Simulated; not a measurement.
Entries from a set of simulations; values are calculated unless marked as measured.

```xyz
24
Lattice="16.890 0.000 0.000 0.000 17.239 0.000 0.000 0.000 7.126" Properties=species:S:1:pos:R:3 subject="H-capped CdS nanowire along [112] (24 atoms): cheaper and dearer calculations compared" method="Kohn-Sham DFT, PBE, PAW (set soft_2), plane waves (and 3 further levels or steps)" program="unnamed code" settings_of_one_run="cutoff 420 eV, 1×1×2 k-mesh, Fermi-Dirac occupations, smearing width 0.025 eV, threads 4, repeats 1×1×1" cost="6 runs, 69 s in all on 4 threads of Intel Xeon Platinum 8488C (Sapphire Rapids), shared host (the runs of this entry)" notes="The program’s warnings: xc potential rough in thin density. 2 levels are partly filled by over 2 % (on the run’s k-points), and the list of levels jumps by 2.0 eV between -2.87 and -0.88 eV: the Fermi level sits among few, sparse states, as at a band edge, among defect levels or in a metal whose levels bunch into shells on a coarse mesh. The geometry was built by rule and isn’t relaxed at this level: its force components are 0.84 eV/Å r.m.s." free_energy_per_atom="-1610.1187 eV/atom" r_m_s_force_component="0.8352 eV/Å" wall_time_of_the_5_dft_runs="69 s"
Cd    8.429    6.692    1.216
S     8.466    7.581    3.574
S     6.380    7.558    0.024
Cd    6.387   10.061    7.105
S     6.376   10.888    2.354
Cd    8.435   10.038    3.583
S     8.435   10.895    5.931
S    10.527    7.528    7.123
Cd   10.500   10.088    0.015
S    10.541   10.886    2.368
H     8.434    5.042    1.163
H     9.577    7.081    4.164
H     7.374    7.060    4.195
H     5.299    7.127    0.641
H     6.392    7.099    5.856
H     4.989   10.594    6.298
H     6.404   12.245    2.352
H     5.279   10.424    3.007
H     8.429   12.234    5.930
H    10.474    7.080    5.883
H    11.625    7.084    0.658
H    11.874   10.630    6.333
H    11.649   10.438    3.015
H    10.495   12.245    2.376
```

[Logs are printed without paths, hosts, clocks, repeated set-up lines and the standing remarks that a program may print on its own settings, such as how far it seeks lower states.]

[Hosts, paths, dates, database ids (printed as entryN), source tags and the programs' standing remarks are cut or masked in the printed files.]
